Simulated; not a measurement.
**O on Os(0001): change of the work function**

How does O on the hcp site change the work function of Os(0001) as the layer fills?

Method: plane-wave DFT, PBE-D3(BJ), built-in PAW, in the first sound run; inputs show where later runs differ.

Report form: the programs' logs are mostly left out.

**1. Starting point**

The cell holds 4 atoms: 4 Os. Cell: a = 2.740 Å, b = 2.740 Å, c = 24.490 Å, α = 90.0°, β = 90.0°, γ = 60.0°. Vacuum lies along c.

**2. The clean slab**

The bare slab comes first, as the zero from which every change is counted. The two lowest layers are held at bulk places and the upper ones relax. The dipole correction removes the false field that a one-sided slab makes across the periodic vacuum, so each face gets a flat vacuum level of its own.

File input.yaml:

```yaml
crystal:
  lattice:
    - [2.74, 0.0, 0.0]
    - [1.37, 2.3729096064, 0.0]
    - [0.0, 0.0, 24.48969]
  atoms:
    - { symbol: Os, position: [0.6666666667, 0.6666666667, 0.3675015894] }
    - { symbol: Os, position: [0.0, 0.0, 0.4558338631] }
    - { symbol: Os, position: [0.6666666667, 0.6666666667, 0.5441661369] }
    - { symbol: Os, position: [0.0, 0.0, 0.6324984106] }
kpoints:
  mp_grid: { grid: [13, 13, 1] }
hamiltonian:
  xc: pbe
  dispersion: d3bj
scf:
  occupations: { method: fermi_dirac, width: 0.1 }
  convergence: { dr2_threshold: 1.0e-08 }
efield:
  axis: 3
  dipole_correction: true
  ramp_position: 0.97
  ramp_width: 0.06
relax:
  f_tol: 0.02
  max_steps: 60
  constraints: [{ sites: [0, 1] }]
output:
  write_potential: true
  write_density: true
  volumetric_format: npy
```

Command:

```
$ dft run input.yaml --threads 4 --pin off --max-ram 12288MiB --backend cpu --events-out ev --progress --plain --runs-dir out
```

The job ended after 11 s (4 threads of Arm Neoverse V2, shared host; peak memory 0.46 GiB; 43 s of CPU time).

The steps of the relaxation:

| step | energy less that of the first step (eV) | largest force component (eV/Å) |
| --- | --- | --- |
| 1 | 0.0000 | 0.7579 |
| 2 | 0.0386 | 1.4191 |
| 3 | -0.0244 | 0.1264 |
| 4 | -0.0250 | 0.0123 |

Relaxation step 2 was tried and not accepted.

Forces are held to the 6 operations that the run works with; a distortion that breaks them can't arise in this run.

The atoms that moved most (Å):

| atom | dx | dy | dz | length |
| --- | --- | --- | --- | --- |
| Os4 | 0.000 | 0.000 | -0.063 | 0.063 |

The relaxed structure:

```xyz
4
Lattice="2.7400 0.0000 0.0000 1.3700 2.3729 0.0000 0.0000 0.0000 24.4897" Properties=species:S:1:pos:R:3
Os    2.7400    1.5819    9.0000
Os    0.0000    0.0000   11.1632
Os    2.7400    1.5819   13.3252
Os    0.0000    0.0000   15.4264
```

Numbers from this step:

```
energy at zero smearing        : -45537.6010 eV
work function, upper face      : 5.357 eV
work function, lower face      : 5.388 eV
dipole along the normal        : 0.001140 e·Å
step between the vacuum levels : -0.03173 eV
```

Running mean over 2.16323 Å of the planar mean; the ramp of the sawtooth is left out. Electron's electrostatic potential energy less the Fermi level against z:

| z (Å) | electron's electrostatic potential energy less the Fermi level (eV) |
| --- | --- |
| 3.0 | 5.39 |
| 3.5 | 5.39 |
| 4.0 | 5.39 |
| 4.5 | 5.39 |
| 5.0 | 5.38 |
| 5.5 | 5.36 |
| 6.0 | 5.29 |
| 6.5 | 5.03 |
| 7.0 | 4.05 |
| 7.5 | 0.749 |
| 8.0 | -5.04 |
| 8.5 | -10.2 |
| 9.0 | -12.2 |
| 9.5 | -12.6 |
| 10.0 | -12.8 |
| 10.5 | -12.9 |
| 11.0 | -13.0 |
| 11.5 | -13.1 |
| 12.0 | -13.1 |
| 12.5 | -13.1 |
| 13.0 | -13.1 |
| 13.5 | -13.2 |
| 14.0 | -13.5 |
| 14.5 | -13.5 |
| 15.0 | -13.0 |
| 15.5 | -12.2 |
| 16.0 | -9.65 |
| 16.5 | -4.19 |
| 17.0 | 1.40 |
| 17.5 | 4.25 |
| 18.0 | 5.05 |
| 18.5 | 5.28 |
| 19.0 | 5.33 |
| 19.5 | 5.35 |
| 20.0 | 5.36 |
| 20.5 | 5.36 |
| 21.0 | 5.36 |

The relaxation took 4 steps and lowered the energy by 0.025 eV; the largest force on the free atoms ends at 0.012 eV/Å.

The work function of the upper face is 5.36 eV.

**3. The covered slab, k-mesh 7×7×1, coverage 0.25 ML**

System of this step: O/Os(0001). The cell holds 17 atoms: 16 Os and 1 O. Cell: a = 5.480 Å, b = 5.480 Å, c = 25.808 Å, α = 90.0°, β = 90.0°, γ = 60.0°. Vacuum lies along c.

The clean slab as it ended is repeated in the plane and the adsorbate is set on one face; the cell's size fixes the coverage, and the k-mesh shrinks with it to keep the sampling density about even. Adsorbate and upper layers relax, since the dipole depends on the height.

File input.yaml:

```yaml
crystal:
  lattice:
    - [5.48, 0.0, 0.0]
    - [2.74, 4.7458192128, 0.0]
    - [0.0, 0.0, 25.8075278701]
  atoms:
    - { symbol: Os, position: [0.3333333333, 0.3333333333, 0.348735456] }
    - { symbol: Os, position: [0.0, 0.0, 0.4325571227] }
    - { symbol: Os, position: [0.3333333333, 0.3333333333, 0.5163290273] }
    - { symbol: Os, position: [0.0, 0.0, 0.5977487376] }
    - { symbol: Os, position: [0.3333333333, 0.8333333333, 0.348735456] }
    - { symbol: Os, position: [0.0, 0.5, 0.4325571227] }
    - { symbol: Os, position: [0.3333333333, 0.8333333333, 0.5163290273] }
    - { symbol: Os, position: [0.0, 0.5, 0.5977487376] }
    - { symbol: Os, position: [0.8333333333, 0.3333333333, 0.348735456] }
    - { symbol: Os, position: [0.5, 0.0, 0.4325571227] }
    - { symbol: Os, position: [0.8333333333, 0.3333333333, 0.5163290273] }
    - { symbol: Os, position: [0.5, 0.0, 0.5977487376] }
    - { symbol: Os, position: [0.8333333333, 0.8333333333, 0.348735456] }
    - { symbol: Os, position: [0.5, 0.5, 0.4325571227] }
    - { symbol: Os, position: [0.8333333333, 0.8333333333, 0.5163290273] }
    - { symbol: Os, position: [0.5, 0.5, 0.5977487376] }
    - { symbol: O, position: [0.3333333333, 0.3333333333, 0.651264544] }
kpoints:
  mp_grid: { grid: [7, 7, 1] }
hamiltonian:
  xc: pbe
  dispersion: d3bj
scf:
  occupations: { method: fermi_dirac, width: 0.1 }
  convergence: { dr2_threshold: 1.0e-08 }
efield:
  axis: 3
  dipole_correction: true
  ramp_position: 0.97
  ramp_width: 0.06
relax:
  f_tol: 0.02
  max_steps: 60
  constraints: [{ sites: [0, 1, 4, 5, 8, 9, 12, 13] }]
output:
  bader: true
  dos: { projected: true, e_range: [-8, 4] }
  write_potential: true
  write_density: true
  volumetric_format: npy
  elf: true
```

Run time: 3.3 min. Hardware: 4 threads; peak memory 2.5 GiB.

This run has no spin polarisation, although Os can carry a moment.

Relaxation path:

| step | energy less that of the first step (eV) | largest force component (eV/Å) |
| --- | --- | --- |
| 1 | 0.0000 | 1.0429 |
| 2 | -0.2366 | 0.8188 |
| 3 | -0.2458 | 1.0076 |
| 4 | -0.3197 | 0.2328 |
| 5 | -0.3253 | 0.0359 |
| 6 | -0.3254 | 0.0123 |

The run keeps the 6 symmetry operations that it works with, so distortions that break them were not tested.

The atoms that moved most (Å):

| atom | dx | dy | dz | length |
| --- | --- | --- | --- | --- |
| O17 | 0.000 | 0.000 | -0.144 | 0.144 |
| Os16 | 0.079 | 0.045 | 0.055 | 0.106 |
| Os8 | -0.079 | 0.045 | 0.055 | 0.106 |
| Os12 | 0.000 | -0.091 | 0.055 | 0.106 |
| Os4 | 0.000 | 0.000 | -0.032 | 0.032 |
| Os3 | 0.000 | 0.000 | -0.031 | 0.031 |
| Os11 | 0.000 | 0.022 | 0.017 | 0.027 |
| Os7 | 0.019 | -0.011 | 0.017 | 0.027 |

Final coordinates:

```cif
data_structure
_symmetry_space_group_name_H-M 'P 1'
_symmetry_Int_Tables_number 1
_cell_length_a 5.4800
_cell_length_b 5.4800
_cell_length_c 25.8075
_cell_angle_alpha 90.000
_cell_angle_beta 90.000
_cell_angle_gamma 60.000
_cell_volume 671.18
loop_
_atom_site_label
_atom_site_type_symbol
_atom_site_fract_x
_atom_site_fract_y
_atom_site_fract_z
_atom_site_occupancy
Os1 Os 0.33333 0.33333 0.34874 1
Os2 Os 0.00000 0.00000 0.43256 1
Os3 Os 0.33333 0.33333 0.51514 1
Os4 Os 0.00000 0.00000 0.59652 1
Os5 Os 0.33333 0.83333 0.34874 1
Os6 Os 0.00000 0.50000 0.43256 1
Os7 Os 0.33796 0.83102 0.51697 1
Os8 Os 0.98088 0.50956 0.59988 1
Os9 Os 0.83333 0.33333 0.34874 1
Os10 Os 0.50000 0.00000 0.43256 1
Os11 Os 0.83102 0.33796 0.51697 1
Os12 Os 0.50956 0.98088 0.59988 1
Os13 Os 0.83333 0.83333 0.34874 1
Os14 Os 0.50000 0.50000 0.43256 1
Os15 Os 0.83102 0.83102 0.51697 1
Os16 Os 0.50956 0.50956 0.59988 1
O17 O 0.33333 0.33333 0.64570 1
```

This step gave:

- energy at zero smearing: -182718.1990 eV
- work function, upper face: 5.282 eV
- work function, lower face: 5.368 eV
- dipole along the normal: 0.01247 e·Å
- step between the vacuum levels: -0.08675 eV

Running mean over 2.16323 Å of the planar mean; the ramp of the sawtooth is left out. The electron's electrostatic potential energy less the Fermi level by z:

| z (Å) | electron's electrostatic potential energy less the Fermi level (eV) |
| --- | --- |
| 4 | 5.37 |
| 5 | 5.36 |
| 6 | 5.27 |
| 7 | 4.03 |
| 8 | -5.08 |
| 9 | -12.3 |
| 10 | -12.8 |
| 11 | -13.0 |
| 12 | -13.1 |
| 13 | -13.1 |
| 14 | -13.4 |
| 15 | -13.2 |
| 16 | -11.3 |
| 17 | -0.269 |
| 18 | 4.66 |
| 19 | 5.26 |
| 20 | 5.28 |
| 21 | 5.28 |
| 22 | 5.28 |

The density of states has structure finer than the step of the table below, so its rows give means over 0.25 eV, whole bins alone (the curve runs from -8 to 1.98 eV). Peaks (eV: height): -3.880: 45.5, -3.550: 33.2, -2.530: 33.7, -2.230: 43.9, -1.770: 34.4, 1.350: 34.8, 1.650: 34.8.

The density of states by energy, zero at the Fermi level; means over each step:

| energy (eV) | density of states (states/eV a cell) |
| --- | --- |
| -7.75 | 4.31 |
| -7.50 | 7.40 |
| -7.25 | 13.2 |
| -7.00 | 13.5 |
| -6.75 | 15.0 |
| -6.50 | 16.0 |
| -6.25 | 16.9 |
| -6.00 | 13.3 |
| -5.75 | 16.7 |
| -5.50 | 13.0 |
| -5.25 | 13.4 |
| -5.00 | 23.5 |
| -4.75 | 16.6 |
| -4.50 | 14.5 |
| -4.25 | 13.3 |
| -4.00 | 12.7 |
| -3.75 | 16.5 |
| -3.50 | 21.4 |
| -3.25 | 23.2 |
| -3.00 | 19.4 |
| -2.75 | 18.1 |
| -2.50 | 29.7 |
| -2.25 | 28.6 |
| -2.00 | 18.6 |
| -1.75 | 24.5 |
| -1.50 | 15.7 |
| -1.25 | 11.1 |
| -1.00 | 11.9 |
| -0.75 | 13.6 |
| -0.50 | 13.0 |
| -0.25 | 14.3 |
| 0.00 | 15.7 |
| 0.25 | 13.1 |
| 0.50 | 14.1 |
| 0.75 | 16.7 |
| 1.00 | 13.1 |
| 1.25 | 20.3 |
| 1.50 | 22.1 |
| 1.75 | 23.2 |

Projected DOS per atom over height of the atomic layer and energy from the Fermi level. Layers: Os4 Os4 Os4 Os4 O from below.

Values in states/eV, 22 rows by 5 columns, each cell a mean:
```
1.10 1.61 1.60 1.16 0.45
1.24 1.02 1.05 1.07 0.18
1.03 0.84 0.85 0.86 0.17
1.05 0.66 0.64 0.94 0.13
1.18 0.72 0.69 0.89 0.19
1.18 0.68 0.60 0.88 0.14
1.07 0.56 0.59 0.90 0.20
0.90 0.71 0.66 0.90 0.21
1.63 1.11 0.89 1.29 0.29
2.58 1.31 1.24 1.57 0.32
1.37 1.09 1.26 1.40 0.27
1.28 1.30 1.37 1.43 0.32
0.88 1.10 1.11 1.01 0.43
0.69 0.82 0.74 0.77 0.48
0.95 0.92 0.97 0.76 0.42
1.08 1.29 1.24 1.12 1.04
0.65 0.87 0.96 0.83 0.78
0.76 1.11 0.89 0.54 0.67
0.64 1.25 1.14 0.73 1.74
0.35 0.95 1.16 0.81 1.60
0.29 0.74 0.84 0.58 0.84
0.10 0.27 0.37 0.38 0.58
```
Columns: height of the atomic layer (Å) from 9 to 16.7 (not evenly spaced); rows upwards: energy from the Fermi level (eV) from -7.96 to 1.95.

ELF in the ca plane at fractional y = 0.333, with atoms of Os and O within 0.2 Å of it. It is the smooth field of the valence electrons, not physical close to the nuclei.

Ten even steps from '0' (0.00) to '9' (0.86), each cell a mean:
```
25675343333435775343333332000000000000000000
37767433333337667433344442100000000000000000
37657433334337657433344442100000000000000000
36776443333436776333334432100000000000000000
33554343333333553343333321000000000000000000
44433333453333333333443210000000000000000000
44433333453333333333442222100000000000000000
23554343333433553343223677420000000000000000
36777443333436776343237899841000000000000000
37657433333347557333248669962000000000000000
37767433333337677333237779852000000000000000
24665343333435664343225888631000000000000000
33333333443343333333322344210000000000000000
44443323553234443333443211000000000000000000
33333333443333333333443211000000000000000000
```
Columns run along c (16.0 Å, from fractional 0.31 to 0.93 of the cell), rows up along a (5.5 Å). Atoms in or near the plane, at fractional coordinates: Os at (0.35, 0.33), Os at (0.52, 0.33), Os at (0.35, 0.83), Os at (0.52, 0.83), O at (0.65, 0.33).

Electrostatic potential energy in the ca plane at fractional y = 0.333, with atoms of Os and O within 0.2 Å of it. With pseudopotentials it is smooth inside the atoms' cores, unlike the true potential.

Values in eV, 8 rows by 16 columns, each cell a mean:
```
-23 -35   1   0  -9 -41  -7   0   6  10  11  11  11  11  11  11
-30 -42   1   4 -13 -48 -11   4   8  10  11  11  11  11  11  11
 -4 -12  -1 -11  -1 -16   0 -10   3  10  11  11  11  11  11  11
  3  -1  -3 -17   2  -3   2 -14   1  10  11  11  11  11  11  11
-23 -35   1   0 -11 -41  -5   1 -18   1  11  11  11  11  11  11
-30 -42   1   4 -16 -48  -9   4 -30  -5  11  11  11  11  11  11
 -4 -12  -1 -11  -1 -15   1  -7   0   9  11  11  11  11  11  11
  3  -1  -3 -17   2  -3   2 -16   1  10  11  11  11  11  11  11
```
Columns run along c (16.0 Å, from fractional 0.31 to 0.93 of the cell; values clipped at the 3rd and 97th percentile), rows up along a (5.5 Å). Atoms in or near the plane, at fractional coordinates: Os at (0.35, 0.33), Os at (0.52, 0.33), Os at (0.35, 0.83), Os at (0.52, 0.83), O at (0.65, 0.33).

Valence density in the ca plane at fractional y = 0.333, with atoms of Os and O within 0.2 Å of it. It is the smooth field of the valence electrons, not physical close to the nuclei.

Ten even steps from '0' (0.0 e/Å³) to '9' (7.7 e/Å³), each cell a mean:
```
01442000000002442000000000000000000000000000
04896100000015995100000000000000000000000000
05997200000015996100000000000000000000000000
03674100000003673100000000000000000000000000
00221000110001221000110000000000000000000000
00000001121000000001110000000000000000000000
00000001221000000000110000000000000000000000
00221000110001221000000000000000000000000000
03674100000014773000001341000000000000000000
15997200000016995100002683000000000000000000
04896100000015984100002562000000000000000000
01442000000002442000001120000000000000000000
00110000110000110000110000000000000000000000
00000001221000000001110000000000000000000000
00010000111000110001110000000000000000000000
```
Columns run along c (16.0 Å, from fractional 0.31 to 0.93 of the cell), rows up along a (5.5 Å). Atoms in or near the plane, at fractional coordinates: Os at (0.35, 0.33), Os at (0.52, 0.33), Os at (0.35, 0.83), Os at (0.52, 0.83), O at (0.65, 0.33).

The relaxation took 6 steps and lowered the energy by 0.33 eV; the largest force on the free atoms ends at 0.012 eV/Å.

By hand: a sheet of dipoles makes a step −p/(ε₀A) in the electron's potential. With e/ε₀ = 180.95 V·Å, p = 0.01247 e·Å and A = 26.01 Å², that is −180.95 × (0.01247) / 26.01 = -0.087 eV, and the two vacuum levels of the run differ by -0.087 eV.

The covered face has 5.28 eV, -0.07 eV against the clean one; the bare back face has moved by -0.02 eV, a measure of how thin the slab is.

**4. The covered slab, k-mesh 7×7×1, coverage 0.5 ML**

System of this step: O/Os(0001). The cell holds 18 atoms: 16 Os and 2 O. Cell: a = 5.480 Å, b = 5.480 Å, c = 25.808 Å, α = 90.0°, β = 90.0°, γ = 60.0°. Vacuum lies along c.

Another coverage, to see how the dipoles act on each other as their distance changes.

input.yaml, as its differences from that of step 3:

```diff
@@ -23,2 +23,3 @@
     - { symbol: O, position: [0.3333333333, 0.3333333333, 0.651264544] }
+    - { symbol: O, position: [0.8333333333, 0.3333333333, 0.651264544] }
 kpoints:
@@ -46,2 +47 @@
   volumetric_format: npy
-  elf: true
```

The job ended after 5.4 min (4 threads; peak memory 3.1 GiB).

Step by step:

| step | energy less that of the first step (eV) | largest force component (eV/Å) |
| --- | --- | --- |
| 1 | 0.0000 | 1.9015 |
| 2 | -0.3262 | 0.5997 |
| 3 | -0.3814 | 0.2049 |
| 4 | -0.3895 | 0.0229 |
| 5 | -0.3896 | 0.0026 |

Forces are held to the 4 operations that the run works with; a distortion that breaks them can't arise in this run.

The atoms that moved most (Å):

| atom | dx | dy | dz | length |
| --- | --- | --- | --- | --- |
| Os8 | 0.000 | 0.060 | 0.101 | 0.117 |
| Os16 | 0.000 | 0.060 | 0.101 | 0.117 |
| O18 | 0.000 | -0.079 | -0.073 | 0.108 |
| O17 | 0.000 | -0.079 | -0.073 | 0.108 |
| Os4 | 0.000 | -0.067 | 0.016 | 0.069 |
| Os12 | 0.000 | -0.067 | 0.016 | 0.069 |
| Os7 | 0.000 | -0.025 | 0.018 | 0.030 |
| Os15 | 0.000 | -0.025 | 0.018 | 0.030 |

The relaxed structure:

```cif
data_structure
_symmetry_space_group_name_H-M 'P 1'
_symmetry_Int_Tables_number 1
_cell_length_a 5.4800
_cell_length_b 5.4800
_cell_length_c 25.8075
_cell_angle_alpha 90.000
_cell_angle_beta 90.000
_cell_angle_gamma 60.000
_cell_volume 671.18
loop_
_atom_site_label
_atom_site_type_symbol
_atom_site_fract_x
_atom_site_fract_y
_atom_site_fract_z
_atom_site_occupancy
Os1 Os 0.33333 0.33333 0.34874 1
Os2 Os 0.00000 0.00000 0.43256 1
Os3 Os 0.33180 0.33640 0.51574 1
Os4 Os 0.00706 0.98588 0.59839 1
Os5 Os 0.33333 0.83333 0.34874 1
Os6 Os 0.00000 0.50000 0.43256 1
Os7 Os 0.33595 0.82810 0.51701 1
Os8 Os 0.99372 0.51256 0.60165 1
Os9 Os 0.83333 0.33333 0.34874 1
Os10 Os 0.50000 0.00000 0.43256 1
Os11 Os 0.83180 0.33640 0.51574 1
Os12 Os 0.50706 0.98588 0.59839 1
Os13 Os 0.83333 0.83333 0.34874 1
Os14 Os 0.50000 0.50000 0.43256 1
Os15 Os 0.83595 0.82810 0.51701 1
Os16 Os 0.49372 0.51256 0.60165 1
O17 O 0.34167 0.31665 0.64843 1
O18 O 0.84167 0.31665 0.64843 1
```

Numbers from this step:

```yaml
energy_at_zero_smearing: -183285.5269 eV
work_function_upper_face: 5.616 eV
work_function_lower_face: 5.373 eV
dipole_along_the_normal: -0.03492 e·Å
step_between_the_vacuum_levels: 0.2430 eV
```

The density of states has structure finer than the step of the table below, so its rows give means over 0.25 eV, whole bins alone (the curve runs from -8 to 1.98 eV). Peaks (eV: height): -6.230: 30.7, -3.550: 34.5, -3.400: 31.0, -3.040: 33.7, -2.470: 33.2, -2.290: 31.0, 1.530: 33.9.

Table of density of states by energy, zero at the Fermi level; means over each step:

| energy (eV) | density of states (states/eV a cell) |
| --- | --- |
| -7.75 | 6.57 |
| -7.50 | 10.6 |
| -7.25 | 13.6 |
| -7.00 | 15.5 |
| -6.75 | 15.2 |
| -6.50 | 18.1 |
| -6.25 | 17.3 |
| -6.00 | 17.5 |
| -5.75 | 16.5 |
| -5.50 | 13.0 |
| -5.25 | 15.7 |
| -5.00 | 19.3 |
| -4.75 | 20.0 |
| -4.50 | 14.2 |
| -4.25 | 13.3 |
| -4.00 | 13.6 |
| -3.75 | 19.3 |
| -3.50 | 22.9 |
| -3.25 | 20.9 |
| -3.00 | 19.7 |
| -2.75 | 22.4 |
| -2.50 | 27.0 |
| -2.25 | 26.1 |
| -2.00 | 16.3 |
| -1.75 | 22.4 |
| -1.50 | 13.5 |
| -1.25 | 12.2 |
| -1.00 | 11.5 |
| -0.75 | 12.6 |
| -0.50 | 14.5 |
| -0.25 | 13.6 |
| 0.00 | 13.5 |
| 0.25 | 16.4 |
| 0.50 | 13.1 |
| 0.75 | 15.1 |
| 1.00 | 15.1 |
| 1.25 | 17.0 |
| 1.50 | 22.6 |
| 1.75 | 22.0 |

Projected DOS per atom over height of the atomic layer and energy from the Fermi level. Layers: Os4 Os4 Os4 Os4 O2 from below.

Values in states/eV, 22 rows by 5 columns, each cell a mean:
```
1.10 1.63 1.48 1.31 0.50
1.16 1.00 1.10 1.06 0.25
1.13 0.89 0.84 0.85 0.19
1.06 0.68 0.69 0.95 0.18
1.11 0.67 0.63 0.78 0.18
1.14 0.70 0.70 0.87 0.19
1.10 0.55 0.56 0.66 0.15
0.98 0.72 0.65 0.74 0.22
1.53 1.04 0.89 1.05 0.25
2.57 1.28 1.21 1.19 0.35
1.49 1.14 1.34 1.27 0.32
1.20 1.34 1.29 1.20 0.32
0.90 1.09 1.14 1.26 0.55
0.63 0.80 0.81 0.83 0.43
1.12 0.94 1.10 0.67 0.58
1.04 1.25 1.24 0.95 0.75
0.56 0.85 0.93 0.87 0.77
0.81 1.23 0.87 0.72 1.10
0.64 1.24 1.00 0.69 1.23
0.38 0.93 1.10 0.82 1.21
0.28 0.76 0.85 0.79 0.93
0.12 0.27 0.33 0.59 0.70
```
Columns: height of the atomic layer (Å) from 9 to 16.7 (not evenly spaced); rows upwards: energy from the Fermi level (eV) from -7.96 to 1.95.

The relaxation took 5 steps and lowered the energy by 0.39 eV; the largest force on the free atoms ends at 0.0026 eV/Å.

The covered face has 5.62 eV, +0.26 eV against the clean one; the bare back face has moved by -0.02 eV, a measure of how thin the slab is.

[end of part 1 of 2]

[Logs are printed without paths, hosts, clocks, repeated set-up lines and the standing remarks that a program may print on its own settings, such as how far it seeks lower states.]

[Hosts, paths, dates, database ids (printed as entryN), source tags and the programs' standing remarks are cut or masked in the printed files.]

[Maps of the electrostatic potential energy from the program leave out the sawtooth potential of an applied field or a dipole correction, so their vacuum need not be flat; planar profiles and work functions include it.]

[The density of states shown here was stored with 400 of the rows of the run's finer table, so its peaks can read low, often by over a quarter, or be missed, and its means over a window can be off by a tenth or more.]
